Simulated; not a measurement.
# Computing U for Fe in NaFeO2 in the alpha-NaFeO2 structure, part 2 of 2

Wanted: U for Fe in NaFeO2 in the alpha-NaFeO2 structure without fitting to experiment.

functionals named at each step; plane waves, U on orthogonalised atomic orbitals unless named otherwise, collinear spin, no spin–orbit coupling.

So far. Step 4 (PBE, one cell): U on Fe is 4.68 eV. All images of the site are shifted together here, so the value is not converged.

## (6) PBE, shifted q-mesh 2×2×2

Level of this step: PBE with U on Fe d by linear response, ortho-atomic projectors.

A mesh of wavevectors stands for a supercell in which the shifted site is farther from its images; shifted off q = 0, it leaves out the wavevector at which all images move together.

input.yaml reads:

```yaml
crystal:
  lattice:
    - [1.511003786, 0.872361718, 5.307689151]
    - [-3.022007572, 1.744723436, 10.615378302]
    - [-1.511003786, -0.872411892, 10.615370055]
  atoms:
    - { symbol: Na, position: [0.0, 0.0, 0.0] }
    - { symbol: Na, position: [0.0, 0.5, 0.0] }
    - { symbol: Fe, position: [0.5, 0.0, 0.5], spin: 4.3 }
    - { symbol: Fe, position: [0.5, 0.5, 0.5], spin: -4.3 }
    - { symbol: O, position: [0.235146288, 0.0, 0.235146288] }
    - { symbol: O, position: [0.235146288, 0.5, 0.235146288] }
    - { symbol: O, position: [0.764853712, 0.0, 0.764853712] }
    - { symbol: O, position: [0.764853712, 0.5, 0.764853712] }
magnetization:
  spin_polarized: true
kpoints:
  mp_grid: { grid: [8, 8, 8] }
hamiltonian:
  xc: pbe
  hubbard:
    sites: [{ species: Fe, l: d, u_eff: linear-response }]
    projectors: ortho-atomic
    lr: { qmesh: [2, 2, 2], qmesh_shift: [0.5, 0.5, 0.5] }
scf:
  occupations: { method: fermi_dirac, width: 0.05 }
output:
  eigenvalues: true
```

Command:

```
$ dft run input.yaml --threads 4 --pin off --max-ram 8192MiB --backend cpu --events-out ev --progress --plain --runs-dir out
```

Numbers of over 12 decimals in the logs are rounded to 6 here.

What it wrote:

```text
basis.fft_grid_basis auto: the FFT boxes are laid along the combinations [[1, 0, 0], [0, 1, -1], [-2, 0, 1]] of the cell's own vectors, 5.587, 3.022 and 5.234 Å long. The dense box has 40×24×36 points. Along the cell's own vectors, as sized, it would have 40×75×72, 6.25 times as many. basis.fft_grid_basis: typed keeps the cell's own vectors: state it where this run's energies or levels are differenced outside the engine with another run's, or held beside a run that keeps those vectors.
Engine: dft, aarch64-unknown-linux-gnu
Pseudopotentials: kind: paw
Pseudopotential: Na, paw, valence charge 9, recommended cutoff 420 eV (normal), Na.paw
Pseudopotential: Fe, paw, valence charge 16, recommended cutoff 420 eV (normal), Fe.paw
Pseudopotential: O, paw, valence charge 6, recommended cutoff 420 eV (normal), O.paw
Functional definition: PBE
  parameter kappa = 0.804
  parameter beta = 0.066725
  exchange = pbe_x(kappa = kappa, mu = beta*pi^2/3)
  correlation = pbe_c(beta = beta)
davidson cushion auto → off  (block headroom 13 ≥ Hubbard manifold empty extent 4; pin scf.eigensolver.cushion to override)
LR-U cycle 1: input U_eff = [0.000, 0.000] eV
Crystal: 8 atoms, lattice volume = 83.957 Å³
Basis set: ecut = 420 eV, 1643 PW (Γ), FFT grids on a1, a2−a3, −2a1+a3
Bands: 50, of which v1, the nominal top of the filled ones, is band 37 counted from 1 (36 counted from 0)
Symmetry: 4 space group operations
Space group: P2/m (ITA 10), of the structure as read, at distance tolerance 4.4e-5 Å
Magnetic group: BNS 10.49 (UNI 56), of the structure as read, at distance tolerance 4.4e-5 Å
k-points: 170 of 512
Non-local potential: Na, projectors of the file, l = 0: 3, l = 1: 2, l = 2: 1
[...]
SCF iter  14: F=—  HF=-14204.634888 eV  |F-HF|=—  |Δ(HF+E_count)|=   9.37e-8  Δρ=7.85e-6 (↑7.85e-6 ↓7.85e-6)  dr2=9.83e-8  dr2_m=3.84e-9  M=0.000 μB ∫|m|=8.401 μB  β_m=0.73  ethr=5.87e-10  ⟨swp⟩=3.1  Hψ=18641  notcnv=0  defer=1
SCF iter  15: F=—  HF=-14204.634888 eV  |F-HF|=—  |Δ(HF+E_count)|=   3.36e-8  Δρ=2.33e-6 (↑2.33e-6 ↓2.33e-6)  dr2=1.27e-8  dr2_m=5.76e-10  M=0.000 μB ∫|m|=8.401 μB  β_m=0.87  ethr=1.33e-10  ⟨swp⟩=3.1  Hψ=18967  notcnv=0
SCF iter  16: F=—  HF=-14204.634888 eV  |F-HF|=—  |Δ(HF+E_count)|=  6.31e-10  Δρ=8.24e-7 (↑8.24e-7 ↓8.24e-7)  dr2=1.57e-9  dr2_m=1.04e-10  M=0.000 μB ∫|m|=8.401 μB  β_m=0.92  ethr=1.71e-11  ⟨swp⟩=3.0  Hψ=17842  notcnv=0
SCF iter  17: F=—  HF=-14204.634888 eV  |F-HF|=—  |Δ(HF+E_count)|=  5.28e-11  Δρ=2.93e-7 (↑2.93e-7 ↓2.93e-7)  dr2=2.06e-10  dr2_m=8.84e-12  M=0.000 μB ∫|m|=8.401 μB  β_m=0.96  ethr=2.12e-12  ⟨swp⟩=2.6  Hψ=15028  notcnv=0
SCF iter  18: F=-14204.634888 eV  HF=-14204.634888 eV  |F-HF|=7.28e-12  |Δ(HF+E_count)|=  3.64e-12  Δρ=3.74e-8 (↑3.74e-8 ↓3.74e-8)  dr2=2.30e-12  dr2_m=1.18e-13  M=0.000 μB ∫|m|=8.401 μB  ethr=1.58e-12 (applied; sched 1.00e-12)  ⟨swp⟩=2.0  Hψ=14889  notcnv=0
SCF 1 converged in 18 iterations: F = -14204.634888 eV  dr2 = 2.30e-12
[...]
LR-U reference ψ shed before the perturbed-orbit SCFs — 0.42 GiB of wavefunction and exchange-operator storage released
NSCF: frozen V_eff on 170 k-points
NSCF: frozen V_eff on 640 k-points
DFPT response loops at q = (0.25, 0.25, 0.25) (fractional): preconditioner auto → Kerker (q_TF=auto, 2.671 Å⁻¹) (partly filled bands, converged f_vac=0.054); β = 1.00, the filter's whole step (`scf.mixing.beta` (0.30) is not read by the response loops under this deck's `scf.mixing.preconditioner`; to damp them name `kerker` or `kerker_dos`, under which they read `scf.mixing.beta`, and type it under 1.00, their step now; both keys bind the ground state too); Broyden in place of MSR1
NSCF: frozen V_eff on 640 k-points
DFPT response loops at q = (0.25, 0.25, -0.25) (fractional): mixed as the last ones told, above
NSCF: frozen V_eff on 640 k-points
DFPT response loops at q = (0.25, -0.25, 0.25) (fractional): mixed as the last ones told, above
```

It took 11 min on 4 threads of Arm Neoverse V2, shared host; peak memory 4.1 GiB.

The run was stopped unfinished when the time set aside for it ran out, so what it printed is not taken as a result.

## (7) PBE, one cell, self-consistent

The one-shot value comes from a state without U, which may be far from the corrected one. Cycling feeds each U back until it stands.

input.yaml, as its differences from that of step 6:

```diff
@@ -17,3 +17,3 @@
 kpoints:
-  mp_grid: { grid: [8, 8, 8] }
+  mp_grid: { grid: [7, 7, 7] }
 hamiltonian:
@@ -21,5 +21,5 @@
   hubbard:
-    sites: [{ species: Fe, l: d, u_eff: linear-response }]
+    sites: [{ species: Fe, l: d, u_eff: self-consistent }]
     projectors: ortho-atomic
-    lr: { qmesh: [2, 2, 2], qmesh_shift: [0.5, 0.5, 0.5] }
+    lr: { max_cycles: 12 }
 scf:
```

What it wrote:

```text
[...]
LR-U cycle 1: input U_eff = [0.000, 0.000] eV
Crystal: 8 atoms, lattice volume = 83.957 Å³
Basis set: ecut = 420 eV, 1643 PW (Γ), FFT grids on a1, a2−a3, −2a1+a3
Bands: 50, of which v1, the nominal top of the filled ones, is band 37 counted from 1 (36 counted from 0)
Symmetry: 4 space group operations
[...]
k-points: 100 of 343
[...]
Starting moments: Σ|m| = 8.6 μB on 2 of 8 sites
[...]
SCF iter  18: F=-14204.634892 eV  HF=-14204.634892 eV  |F-HF|=1.82e-12  |Δ(HF+E_count)|=  1.27e-11  Δρ=3.58e-8 (↑3.58e-8 ↓3.58e-8)  dr2=1.48e-12  dr2_m=2.11e-13  M=0.000 μB ∫|m|=8.397 μB  ethr=1.60e-12 (applied; sched 1.00e-12)  ⟨swp⟩=2.0  Hψ=8756  notcnv=0
SCF 1 converged in 18 iterations: F = -14204.634892 eV  dr2 = 1.48e-12
[...]
SCF 2 converged in 11 iterations: F = -14204.558527 eV  dr2 = 4.77e-12
[...]
SCF 3 converged in 12 iterations: F = -14204.711283 eV  dr2 = 5.43e-12
[...]
LR-U cycle 1: largest |computed − input| of the U and V asked for = 4.6779 eV
LR-U cycle 2: input U_eff = [4.678, 4.678] eV
[...]
SCF 4 converged in 13 iterations: F = -14200.955719 eV  dr2 = 7.48e-12
[...]
SCF 5 converged in 11 iterations: F = -14200.881993 eV  dr2 = 5.66e-12
[...]
SCF 9 converged in 11 iterations: F = -14201.243268 eV  dr2 = 1.40e-12
LR-U cycle 3: largest |computed − input| of the U and V asked for = 0.0146 eV
LR-U cycle 4: input U_eff = [4.385, 4.385] eV
[...]
SCF 10 converged in 8 iterations: F = -14201.159176 eV  dr2 = 1.98e-12
[...]
SCF 11 converged in 11 iterations: F = -14201.085324 eV  dr2 = 2.41e-12
[...]
SCF 12 converged in 11 iterations: F = -14201.233046 eV  dr2 = 1.47e-12
LR-U cycle 4: largest |computed − input| of the U and V asked for = 0.0007 eV
[...]
SCF 13 converged in 14 iterations: F = -14201.159670 eV  dr2 = 3.42e-9
SCF converged after 14 iterations
Magnetization: 0.0000 μB (37.0000 up, 37.0000 down)
Absolute magnetization: 9.0744 μB (∫|ρ↑−ρ↓|, with the PAW one-centre terms)
[...]
Per-site moments (μB) at R_I (Å): [(0.00801993, 0.966388), (-0.00801993, 0.966388), (3.931776, 0.848704), (-3.931776, 0.848704), (-0.103171, 0.848704), (0.103171, 0.848704), (-0.103171, 0.848704), (0.103171, 0.848704)]
Free energy (F): -14201.159670 eV
[...]
Internal energy: -14201.159670 eV  (E = F + TS)
E sigma→0 (E₀):  -14201.159670 eV
Fermi energy:    9.933569 eV
[...]
--- Band table (eV; the first three rows and the last of 200) ---
  k-point 0 ↑: bands = [... 33 lower, 7.9984, 8.0109, 8.8187, 8.9280, 10.8604, 11.4322, 11.4552, 12.1189, ... 9 higher]
  k-point 1 ↑: bands = [... 33 lower, 7.7911, 7.9356, 8.4159, 8.8992, 11.1503, 11.3919, 11.4381, 11.8266, ... 9 higher]
  k-point 2 ↑: bands = [... 33 lower, 7.3928, 7.4612, 8.1033, 8.8484, 11.2979, 11.3593, 11.5405, 11.6169, ... 9 higher]
  k-point 99 ↓: bands = [... 33 lower, 7.9294, 7.9440, 8.8058, 8.8380, 10.9095, 11.4282, 11.4588, 12.1354, ... 9 higher]
Occupation matrices written to <dir>
```

Run time: 2.7 min. Hardware: 4 threads; peak memory 1.1 GiB.

U by cycle:

```tsv
cycle	U put in (eV)	largest change (eV)
1	0	4.7
2	4.68	0.31
3	4.37	0.015
4	4.38	7.1e-4
```

The response of each shell:

```tsv
site	electrons	χ₀ (1/eV)	χ (1/eV)	U (eV)
Fe3	5.909	-0.2454	-0.1182	4.38
Fe4	5.909	-0.2454	-0.1182	4.38
```

For Fe3 the on-site elements alone give 1/χ₀ − 1/χ = 4.39 eV, the inverses of the full matrices 4.38 eV, and the program reports 4.38 eV. The state, moments and gap printed next belong to the closing SCF at this U.

Read from the output:

| Quantity | Value |
| --- | --- |
| magnetization | 0 μB |
| final state | antiferromagnetic |
| largest moment | 3.932 μB |

U on Fe is 4.38 eV here against 4.68 eV (-6 %) in the run that differs in self-consistency alone (PBE, one cell), at 3.1 times its CPU time. Both come from one cell, whose images are shifted too.

## (8) Comparison

3 further runs (PBE, q-mesh 2×2×2, with V, PBE, q-mesh 2×2×2, with ligand U and PBE, q-mesh 2×2×2) did not converge, ran out of time or were refused, and are not shown.

```tsv
run	k-mesh	state of the response	U(Fe) (eV)	largest moment at that U (μB)	CPU time
PBE	11×11×11	-	0	3.65	3 min
PBE, one cell	7×7×7	chosen order	4.68	3.94	3.5 min
PBE, one cell, self-consistent	7×7×7	chosen order	4.38	3.93	11 min
```

## (9) Outcome

```json
{
 "U(Fe), self-consistent (one cell)": "4.38 eV",
 "range of U(Fe) over these recipes": "4.38 to 4.68 eV"
}
```

What this shows: Linear response puts U for Fe in NaFeO2 in the alpha-NaFeO2 structure at 4.7 eV (PBE, one cell), and the recipes tried spread from 4.4 to 4.7 eV. On one cell a shifted site acts on its own images, and only a mesh of wavevectors or a supercell can show how far that value is converged. Iterating U to self-consistency took 4 cycles and ends at 4.38 eV, against 4.68 eV in one shot on the same sampling. The magnetic states on which the responses were measured: chosen order; 3 starts finished among the 3 run to choose the order. The cell was built from a prototype and relaxed; a distortion that needs a larger cell, or another structure that the compound may prefer, is not captured.

[Logs and program files are shortened in this print: banners, set-up blocks, solver, clock and traceback lines can be left out without a mark of their own.]

[Logs are printed without paths, hosts, clocks, repeated set-up lines and the standing remarks that a program may print on its own settings, such as how far it seeks lower states.]

[Hosts, paths, dates, database ids (printed as entryN), source tags and the programs' standing remarks are cut or masked in the printed files.]

[Where a cell is said to come from a database of computed structures, the database is the Materials Project.]
